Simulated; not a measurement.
# Lattice dynamics of TePtSe monolayer, Janus, part 2 of 2

Task: relax TePtSe monolayer, Janus, then find its harmonic phonons.

DFT PBEsol, scalar-relativistic, plane waves, PAW; PAW set soft_1.

So far. Step 4 (Tight relaxation): The largest force component left is 0.17 meV/Å, within the tolerances set. Step 5 (Zone-centre response): Before it was imposed, the acoustic sum rule was missed by 3.6e-4 eV/Å² and the charge sum rule by 0.0013 e. Small misses are needed for a sound result but don't prove that mesh and cutoff are converged. The lowest optical mode is real, 152 cm⁻¹.

## (6) The dispersion

Stability and thermal properties need the whole zone. Linear response on a 3×3×1 q mesh gives force constants as far as a supercell of that size would, and the tensors from the zone-centre run are typed in so that the long-range dipole term is interpolated apart.

Contents of input.yaml:

```yaml
crystal:
  lattice:
    - [3.840585019, 0.0, 0.0]
    - [-1.9202925095, 3.3260441919, 0.0]
    - [0.0, 0.0, 30.0]
  atoms:
    - { symbol: Pt, position: [0.0, 0.0, 0.3336073096] }
    - { symbol: Se, position: [0.3333333333, 0.6666666667, 0.3760466578] }
    - { symbol: Te, position: [0.6666666667, 0.3333333333, 0.2870126994] }
  periodic: [true, true, false]
kpoints:
  mp_grid: { grid: [9, 9, 1] }
hamiltonian:
  xc: pbesol
  pseudopotentials: { kind: paw, paw: { folder: soft_1 }, xc_functional: pbe }
scf:
  occupations: { method: fixed }
output:
  eigenvalues: true
phonons:
  method: dfpt
  qmesh: [3, 3, 1]
  temperatures: { t_max: 1000, t_step: 50 }
  qpath:
    path:
      - [0.0, 0.0, 0.0]
      - [0.5, 0.0, 0.0]
      - [0.33333333, 0.33333333, 0.0]
      - [0.0, 0.0, 0.0]
    npoints: 10
  isolated: true
  non_analytic_term:
    high_frequency_dielectric_tensor: [[5.1101, 0.0, 0.0], [0.0, 5.1101, 0.0], [0.0, 0.0, 1.1727]]
    born_effective_charges:
      - { species: Pt, tensor: [[1.8056, 0.0, 0.0], [0.0, 1.8056, 0.0], [0.0, 0.0, -0.044]] }
      - { species: Se, tensor: [[-1.6984, 0.0, 0.0], [0.0, -1.6984, 0.0], [0.0, 0.0, 0.0118]] }
      - { species: Te, tensor: [[-0.1072, 0.0, 0.0], [0.0, -0.1072, 0.0], [0.0, 0.0, 0.0322]] }
    source: "zone-centre run at this cell"
```

Command:

```sh
$ dft run input.yaml --threads 4 --pin off --max-ram 16384MiB --backend cpu --events-out ev --progress --plain --runs-dir out
```

Numbers of over 12 decimals in the logs are rounded to 6 here.

The program printed:

```text
Warning: phonons: the dynamical matrix that this run interpolates holds no multipole term above the dipole-dipole one, and a site of this crystal is no centre of inversion, so its interpolated transverse optical and acoustic branches and sound speeds can stay off near Gamma, and the density of states and the thermodynamics with them. What a run solves at a wave vector of phonons.qpoints, Gamma apart, where the deck admits one, is free of this, and under fd what a larger phonons.supercell samples
[...]
Crystal: 3 atoms, lattice volume = 383.219 Å³
Basis set: ecut = 420 eV, 7493 PW (Γ), exchange–correlation on 54×54×432 points (8 copies of the dense FFT grid, shifted against one another)
Bands: 30, of which v1, the nominal top of the filled ones, is band 25 counted from 1 (24 counted from 0)
Symmetry: 6 space group operations
k-points: 12 of 81 (time reversal used)
[...]
SCF iter   1: F=—  HF=-24712.899938 eV  |F-HF|=—  |Δ(HF+E_count)|=         —  Δρ=2.93e-2  dr2=3.85e0  ethr=3.10e-3  ⟨swp⟩=7.1  Hψ=1642  notcnv=0  defer=36
[...]
SCF iter  15: F=-24712.143151 eV  HF=-24712.143151 eV  |F-HF|=2.33e-10  |Δ(HF+E_count)|=  1.78e-10  Δρ=2.37e-8  dr2=7.00e-12  ethr=1.00e-12  ⟨swp⟩=28.4  Hψ=3554  notcnv=0
SCF 1 converged in 15 iterations: F = -24712.143151 eV  dr2 = 7.00e-12
[...]
DFPT response loops at q = (0, 0, 0) (fractional): preconditioner auto → none (the input reference at scf.mixing.eps_inf says where Resta's filter doesn't serve); β = 0.50; Broyden in place of MSR1
[...]
SCF converged after 15 iterations
Free energy (F): -24712.143151 eV
[...]
Internal energy: -24712.143151 eV  (E = F + TS)
E sigma→0 (E₀):  -24712.143151 eV
Fermi energy:    -5.241827 eV
[...]
--- Band table (eV; the first three rows and the last of 12) ---
  k-point 0: bands = [... 21 lower, -6.9554, -5.8385, -5.2418, -5.2418, -2.4351, -2.4351, -1.3510 (-1.3512°), -0.3729, ... 1 higher]
  k-point 1: bands = [... 21 lower, -7.2189, -5.7494, -5.4349, -5.3085, -3.3210, -2.6467, -0.9480 (-0.9486°), -0.0479, ... 1 higher]
  k-point 2: bands = [... 21 lower, -7.7127, -6.0673, -5.6646, -5.4477, -4.2163, -2.8789, -0.3560 (-0.3563°), -0.2672, ... 1 higher]
  k-point 11: bands = [... 21 lower, -8.2697, -7.5967, -6.7069, -6.5275, -4.2188, -3.4368, -0.1459, 1.6206, ... 1 higher]
  ° read free of the cell's end (the report's vacuum.weakly_bound_levels)
--- Phonons (Γ-DFPT): 6 representative perturbations + reference (Σ response iterations 25) ---
  ASR residual: 9.374e-5 → 0.000e0 eV/Å²; symmetrization residual: 6.495e-5 eV/Å²
  ASR residual per site (eV/Å²): 9.37e-5 7.66e-5 6.94e-5
  Γ frequencies (cm⁻¹): 0.00 0.00 0.00 151.59 151.59 173.50 198.49 198.49 209.41
--- Phonons (arbitrary-q DFPT): 3 irreducible q on the 3×3×1 mesh ---
  q = [0.0000, 0.0000, 0.0000] (star 1, of the zone-centre solve; hermiticity 8.56e-6, symmetrization 1.31e-11): 0.00 0.00 0.00 151.59 151.59 173.50 198.49 198.49 209.41
  q = [0.0000, 0.3333, 0.0000] (star 6, 9 solved perturbations on 45 of 81 k-point pairs; hermiticity 4.75e-6, symmetrization 1.84e-10): 47.02 67.00 103.47 151.55 164.79 179.86 190.28 192.58 201.13
  q = [0.3333, 0.3333, 0.0000] (star 2, 6 solved perturbations in 192 linear systems a pass and spin channel, the states on 45 of 81 k-point pairs; hermiticity 3.56e-6, symmetrization 6.86e-7): 64.67 111.38 117.88 157.14 157.51 179.10 181.21 189.66 194.29
  sum rule: each row above includes the acoustic sum rule's correction from the zone centre's row sums; it moved no ω² by more than (0.51 cm⁻¹)²
  mesh force constants: q→R imaginary residual 0.00e0; ASR residual 9.374e-5 → 0.000e0 eV/Å²; symmetrization residual 3.553e-15 eV/Å²
  interpolated dispersion: 31 rows × 9 modes
  density of states and harmonic sums: on the 21×21×1 q-mesh, interpolated from the force constants of a 3×3×1 supercell (with the dipole–dipole term of supplied tensors)
  largest difference from the sums on the solved wave vectors: F 7.00e-2 eV, S 8.76e-5 and C_V 1.76e-5 eV/K
  zero-point energy: 0.079895 eV/cell   skipped modes (ω ≤ 0): 10, of them read as no rigid motion or as one in doubt: 7 (1.224e-1 modes/cell left out, lowest -10.61 cm⁻¹)   left out of the sums: 1.44e-2 of the cell's modes: C_V's classical limit lies that fraction below 3 k_B per atom; for a crystal, a wire or a layer, F and S can be off by more, and a phonons.interpolated_qmesh denser along its periods is the remedy for the sampling
```

Run time: 4.2 min. Hardware: 4 threads of Arm Neoverse V2, shared host; peak memory 1.9 GiB; 16 min of CPU time.

This step gave:

| Quantity | Value |
| --- | --- |
| sum-rule residual before enforcement | 9.37e-5 eV/Å² |
| lowest frequency on the path | -10.68 cm⁻¹ |
| highest frequency on the path or at a solved wavevector | 209.4 cm⁻¹ |
| lowest mode on the q mesh (acoustic modes at Γ apart) | 47.02 cm⁻¹ |

Frequencies (cm⁻¹) solved at each irreducible wavevector; negative means imaginary. Frequencies by wavevector, by row:

```
q in reciprocal lattice units  star  mode 1  mode 2  mode 3  mode 4  mode 5  mode 6  mode 7  mode 8  mode 9
                        0 0 0     1       0       0       0   151.6   151.6   173.5   198.5   198.5   209.4
                   0 0.3333 0     6      47      67   103.5   151.6   164.8   179.9   190.3   192.6   201.1
              0.3333 0.3333 0     2    64.7   111.4   117.9   157.1   157.5   179.1   181.2   189.7   194.3
```

Interpolated from a 3×3×1 q mesh, with the LO-TO term (at Γ the limit along the path; where Γ stands inside the path, tables give the limit on arrival). The phonon branches at the labelled points (cm⁻¹):

```
  point  branch 1  branch 2  branch 3  branch 4  branch 5  branch 6  branch 7  branch 8  branch 9
      Γ         0         0         0       152       152       174       198       198       209
halfway        26        50        82       154       166       178       193       195       203
      M        72        86       125       144       156       174       188       194       202
halfway        65        99       122       154       155       175       186       192       198
      K        65       111       118       157       158       179       181       190       194
halfway        28        65        90       159       165       177       191       195       201
      Γ         0         0         0       152       152       174       198       198       209
```

The phonon branches as a text plot (rows in cm⁻¹):

```
    205 |*************************                  *************
    196 |********************************************************
    186 |             ******************************
    177 |********************************************************
    168 |       ********                            *****
    159 |   ******      *************************************
    150 |*******  ********     *****                       ******
    141 |                 *****
    131 |
    122 |                 *****************
    113 |               **            ************
    104 |             **            **       **   **
     95 |           **          ****           ***
     86 |         **      ******                    **
     76 |               **  **                    **  ***
     67 |       **    **  **  ***************       **
     58 |           **  **                   **          **
     49 |     **  **  **                       ***    ***
     40 |   **  **  **                            **     ****
     31 |     **                                    **
     21 | ****    **                                       *****
     12 | **    **                                    ***    ***
      3 |*                                                      *
     -6 | ******                                         *******
         Γ                   M           K                      Γ
```

Tetrahedra on a 21×21×1 mesh, mean over bins of 2 cm-1. Interpolated from a 3×3×1 q mesh. Table of phonon density of states by wavenumber; read off at these points:

```
wavenumber (cm⁻¹)  phonon density of states (1/cm⁻¹/cell)
            -11.0                                  0.0131
             -5.0                                 0.00504
              1.0                                 0.00331
              7.0                                 0.00465
             13.0                                  0.0082
             19.0                                  0.0115
             25.0                                  0.0140
             31.0                                  0.0165
             37.0                                  0.0189
             43.0                                  0.0214
             49.0                                  0.0248
             55.0                                  0.0293
             61.0                                  0.0417
             67.0                                  0.0321
             73.0                                  0.0174
             79.0                                  0.0205
             85.0                                  0.0339
             91.0                                  0.0245
             97.0                                  0.0232
            101.0                                  0.0239
            107.0                                  0.0272
            113.0                                  0.0227
            119.0                                  0.0414
            125.0                                  0.0119
            131.0                                       0
            137.0                                       0
            143.0                                       0
            149.0                                  0.0312
            155.0                                   0.202
            161.0                                  0.0834
            165.0                                   0.115
            167.0                                  0.0146
            173.0                                  0.0137
            177.0                                   0.251
            179.0                                  0.0919
            185.0                                  0.0436
            191.0                                   0.190
            193.0                                   0.276
            197.0                                   0.140
            201.0                                   0.193
            203.0                                  0.0473
            209.0                                  0.0200
```

The partial phonon density of states has structure finer than the step of the table below, so its rows give means over 10 cm⁻¹, whole bins alone (the curve runs from -21.6 to 226 cm⁻¹). Peaks (cm⁻¹: height): Pt 68.6: 0.0222, 157.3: 0.0154, 175.9: 0.0223, 193.0: 0.105; Se 155.7: 0.0880, 177.5: 0.0586, 199.3: 0.0674; Te 68.6: 0.0170, 118.4: 0.0261, 155.7: 0.0525, 175.9: 0.0739, 191.5: 0.0443.

Phonopy on the run's constants, 17x17x1 mesh, Gaussian sigma 2.0 cm-1. Interpolated from a 3×3×1 q mesh. Partial phonon density of states against wavenumber; means over each step; values in 1/cm⁻¹/cell:

```
wavenumber (cm⁻¹)       Pt       Se       Te
              -10  0.00513  0.00225  0.00351
                0  0.00118   5.1e-4   8.1e-4
               10  0.00343  0.00151  0.00241
               20  0.00588  0.00254  0.00415
               30  0.00699  0.00304  0.00506
               40  0.00955  0.00408  0.00703
               50   0.0111  0.00458  0.00827
               60   0.0180  0.00685   0.0130
               70   0.0152  0.00555   0.0115
               80   0.0109  0.00379  0.00954
               90   0.0114  0.00360   0.0108
              100  0.00935  0.00304   0.0108
              110  0.00922  0.00273   0.0157
              120  0.00906  0.00147   0.0221
              130   7.2e-4   7.1e-5  0.00235
              140   1.4e-4  0.00215  0.00133
              150  0.00429   0.0365   0.0248
              160   0.0120   0.0613   0.0408
              170  0.00537   0.0161   0.0211
              180   0.0159   0.0322   0.0381
              190   0.0767   0.0421   0.0332
              200   0.0522   0.0555   0.0129
              210  0.00605  0.00837   5.8e-4
              220   2.8e-6   3.5e-6        0
```

Symmetry leaves 3 wavevectors to solve. The lowest mode among them, the acoustic zeros apart, lies at q = (0, 0.333, 0) and is real, 47.0 cm⁻¹. Between them the interpolated path dips to 11i cm⁻¹.

## (7) Isotope substitution, element Se, natural mass 78.971 amu

An isotope changes the mass and not the force constants, so no new electronic calculation is needed; the shifts show which modes move this element.

The same force constants with the mass of Se changed from 78.971 to 81.917 u (phonopy, no LO-TO term). Both lists are sorted by frequency; levels can cross, so a row need not hold one and the same mode. Modes under 3 cm⁻¹ are left out. Isotope shifts, by row:

```
              q  rank  natural mass (cm⁻¹)  changed mass (cm⁻¹)
          0 0 0     4                151.6                150.3
          0 0 0     5                151.6                150.3
          0 0 0     6                173.5                172.6
          0 0 0     7                198.5                197.3
          0 0 0     8                198.5                197.3
          0 0 0     9                209.4                207.4
     0 0.3333 0     1                47.02                46.85
     0 0.3333 0     2                   67                66.79
     0 0.3333 0     3                103.5                103.2
     0 0.3333 0     4                151.6                150.1
     0 0.3333 0     5                164.8                163.5
     0 0.3333 0     6                179.9                178.3
     0 0.3333 0     7                190.3                189.6
     0 0.3333 0     8                192.6                191.6
     0 0.3333 0     9                201.1                199.2
0.3333 0.3333 0     1                64.67                64.46
0.3333 0.3333 0     2                111.4                111.3
0.3333 0.3333 0     3                117.9                117.8
0.3333 0.3333 0     4                157.1                154.9
0.3333 0.3333 0     5                157.5                155.9
0.3333 0.3333 0     6                179.1                177.8
0.3333 0.3333 0     7                181.2                179.9
0.3333 0.3333 0     8                189.7                189.1
0.3333 0.3333 0     9                194.3                192.8
```

A mode of this element alone would shift by -1.81 %. The highest zone-centre frequency without the field goes from 209.4 to 207.4 cm⁻¹ (-1.0 %). The product of the frequency ratios over all optical modes at Γ is 0.957; the product rule, (m/m′)^(3k/2) (M′/M)^(3/2) with k = 1 such atoms and M the mass of the cell, gives 0.957.

## (8) Isotope substitution, element Te, natural mass 127.6 amu

The same for Te, from 127.60 to 129.91 u.

A mode of this element alone would shift by -0.89 %. The highest zone-centre frequency without the field goes from 209.4 to 209.3 cm⁻¹ (-0.0 %). The product of the frequency ratios over all optical modes at Γ is 0.982; the product rule, (m/m′)^(3k/2) (M′/M)^(3/2) with k = 1 such atoms and M the mass of the cell, gives 0.982.

## (9) Results

```yaml
space_group_after_relaxation_within_0p01_a: P3m1
area_per_atom: 4.26 Å²
gap_on_the_k_mesh: 1.02 eV
highest_optical_mode_at_the_zone_centre_no_lo_to_term: 209 cm⁻¹
lowest_optical_zone_centre_mode: 152 cm⁻¹
largest_born_charge_third_of_the_trace: 1.19 e
lowest_mode_on_the_q_mesh_acoustic_modes_at_gamma_apart: 47.0 cm⁻¹
highest_frequency_on_the_path_or_at_a_solved_wavevector: 209 cm⁻¹
imaginary_modes_on_the_3x3x1_q_mesh: none
```

No mode is imaginary at the 3 irreducible wavevectors solved, but between them the interpolated path dips to 10.7i cm⁻¹, so stability is not settled. Without the field, the optical modes at Γ span 152 to 209 cm⁻¹. The strongest infrared line is at 198 cm⁻¹. Averaged over orientations, the strongest Raman line at 532 nm and 300 K is at 152 cm⁻¹. The tensors are the static, non-resonant ones, while 532 nm light (2.33 eV) lies above the computed gap. In a sheet or slab the interpolated bending branch near Γ is rough, since the rotational sum rule isn't imposed. Dielectric tensors refer to the cell with its vacuum. The program warns that the interpolation holds no quadrupole term, so branches close to Γ can be off in this crystal. Spin-orbit coupling is left out, which can matter for the heavy elements here. The PAW files were made for PBE and serve the other functionals too. The starting cell was built on a prototype and not taken from a measurement. These are harmonic frequencies at zero temperature: anharmonic shifts, linewidths and thermal expansion are left out.

[Logs are printed without paths, hosts, clocks, repeated set-up lines and the standing remarks that a program may print on its own settings, such as how far it seeks lower states.]

[Hosts, paths, dates, database ids (printed as entryN), source tags and the programs' standing remarks are cut or masked in the printed files.]
